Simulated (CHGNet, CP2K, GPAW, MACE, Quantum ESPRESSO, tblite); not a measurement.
**Which site? Ga in place of Al in bare Al-Cu alloy nanowire along [110] (26 atoms), by several methods**

Aim: compare the energies of Ga in place of Al at unlike sites of bare Al-Cu alloy nanowire along [110] (26 atoms), with plane waves as the reference.

The results are calculated values.

## Step 1: The cell

The cell holds 26 atoms (13 Cu and 13 Al), with edges of 17.10, 14.73 and 5.16 Å. Recipe: hexagon section of size parameter 4.53 Å cut from fcc Al (a = 4.05 Å) along [110], 2 periods, 9 Å of vacuum, 13 atoms Cu at random; minimised with a classical potential (one cell length free). Then the atoms were relaxed with MACE MPA-0 medium in the fixed cell.

## Step 2: The reference input

Quantum ESPRESSO 7.5: Kohn-Sham DFT, PBE, SSSP efficiency 1.3.0 pseudopotentials, plane waves. Its input, pw.in, for the unchanged cell:

```
&control
  calculation = 'scf'
  pseudo_dir = './pseudo'
  outdir = './tmp'
  disk_io = 'none'
  tprnfor = .true.
/
&system
  ibrav = 0
  nat = 26
  ntyp = 2
  ecutwfc = 60
  ecutrho = 480
  nosym = .true.
  occupations = 'smearing'
  smearing = 'fd'
  degauss = 0.003675
/
&electrons
  conv_thr = 1.3e-07
  electron_maxstep = 100
  mixing_beta = 0.2
  mixing_mode = 'local-TF'
  diagonalization = 'david'
/
ATOMIC_SPECIES
Cu 63.546 Cu.upf
Al 26.982 Al.upf
CELL_PARAMETERS angstrom
17.10000 0.00000 0.00000
0.00000 14.72756 0.00000
0.00000 0.00000 5.16237
ATOMIC_POSITIONS crystal
Cu 0.37169 0.32732 0.21897
Cu 0.44292 0.44780 0.48187
Al 0.36546 0.32193 0.72412
Cu 0.44509 0.44913 0.97647
[... 20 atom lines left out ...]
Cu 0.68453 0.59296 0.24502
Al 0.70159 0.60464 0.73586
K_POINTS gamma
```

```console
$ OMP_NUM_THREADS=1 mpirun -np 4 pw.x -in pw.in > output.txt
```

Wall time 3.1 min (4 MPI ranks of Arm Neoverse V1, shared host); peak memory 3.4 GiB; 13 min of CPU time.

It converged with an r.m.s. force component of 0.32 eV/Å.

## Step 3: The levels

The levels share the cells and solve them as single points, though not every level runs every cell. CPU time is summed over a level's finished runs, on a host shared with the other runs, so it is rough; the force column is the median over cells of the r.m.s. difference of force components from the reference.

```
                level                      basis or training data  k-points  runs finished  CPU time  peak memory (GiB)  force difference (meV/Å)
              QE, PBE     plane waves, SSSP efficiency, 60/480 Ry         Γ         6 of 6     1.9 h                3.5                 reference
CP2K double zeta, PBE  DZVP-MOLOPT-SR, GTH-PBE potentials, 800 Ry         Γ         5 of 5         -                  -                        42
        GPAW dzp, PBE                 dzp orbitals, PAW, h 0.18 Å         Γ         5 of 5         -                  -                        52
      tblite GFN1-xTB  tight binding with its own dispersion term         Γ         5 of 5         -                  -                       655
        CHGNet r2SCAN           trained on r2SCAN plane-wave data         -         6 of 6         -                  -                       261
    MACE MPA-0 medium          trained on PBE(+U) plane-wave data         -         6 of 6         -                  -                       327
```

The reference's own r.m.s. force component runs from 321 to 337 meV/Å over these cells. MACE MPA-0 medium relaxed the atoms, so in the cells that it relaxed its own forces are small, and its entry isn't an independent test there.

## Step 4: The sites

Each changed cell was relaxed with MACE MPA-0 medium before the single points. Neighbours are the site's nearest atoms before the change.

```csv
site,nearest atoms,their mean distance (Å),atoms within 6 Å,largest move on relaxing (Å),longest force left in the reference (eV/Å)
Al20,Al3Cu4,2.71,29,0.13,1.06
Al24,Al4Cu4,2.75,33,0.14,1.06
Al9,AlCu6,2.65,28,0.10,0.93
Al17,Al8Cu4,2.71,48,0.04,0.92
Al8,Al5Cu7,2.64,42,0.03,0.97
```

## Step 5: Site energies

All changed cells hold the same atoms, so within one level their energies compare with no chemical potential. Energies in eV, less that of Al20, the reference's cheapest site; the last column is the largest deviation from the reference once each row's mean is taken off.

```csv
level,Al20,Al24,Al9,Al17,Al8,cheapest,largest deviation
"QE, PBE",0.00,0.12,0.16,0.18,0.42,Al20,-
"CP2K double zeta, PBE",0.00,0.11,0.16,0.21,0.42,Al20,0.02
"GPAW dzp, PBE",0.00,0.13,0.17,0.24,0.45,Al20,0.04
tblite GFN1-xTB,0.00,0.03,0.13,0.05,0.37,Al20,0.08
CHGNet r2SCAN,0.00,0.08,-0.08,0.30,0.37,Al9,0.20
MACE MPA-0 medium,0.00,0.08,0.04,0.41,0.50,Al20,0.20
```

## Step 6: Findings

In the reference the cheapest site is Al20 (Al3Cu4) and the dearest Al8 (Al5Cu7), 0.42 eV higher. 4 of the 5 other levels pick the same cheapest site; CHGNet r2SCAN picks Al9. CP2K double zeta, PBE follows the reference most closely (0.02 eV at worst) and CHGNet r2SCAN least (0.20 eV).

The other programs at PBE deviate by 0.04 eV at most, the learned potentials by 0.20 to 0.20 eV.

Caveats: The geometries are those of MACE MPA-0 medium; forces of up to 1.1 eV/Å remain in the reference, so relaxing in DFT would lower the energies, by amounts that can differ from site to site and can change the order. For MACE MPA-0 medium alone these are relaxed energies. Defects interact with their periodic images. Only 5 of the 13 Al sites are compared. Learned potentials don't solve for electrons, so the charge or spin state of a defect can't be set in them. The cell is under 6 Å thick along one periodic direction, so every atom has periodic images of itself close by, which move with it. The reference samples only Γ, in a cell whose periodic width is 5 Å. The reference isn't exact: its cutoffs and mesh weren't converged further here. The learned potentials mimic data converged in k, so the sampling error of the reference's coarse mesh counts against them here, while programs on the same mesh share it. The reference has no spin polarisation, so local moments can't form. Where levels are smeared, the DFT runs use Fermi–Dirac occupations at 580 K (0.05 eV), and energies are free energies.

[Logs are printed without paths, hosts, clocks, repeated set-up lines and the standing remarks that a program may print on its own settings, such as how far it seeks lower states.]

[Hosts, paths, dates, database ids (printed as entryN), source tags and the programs' standing remarks are cut or masked in the printed files.]
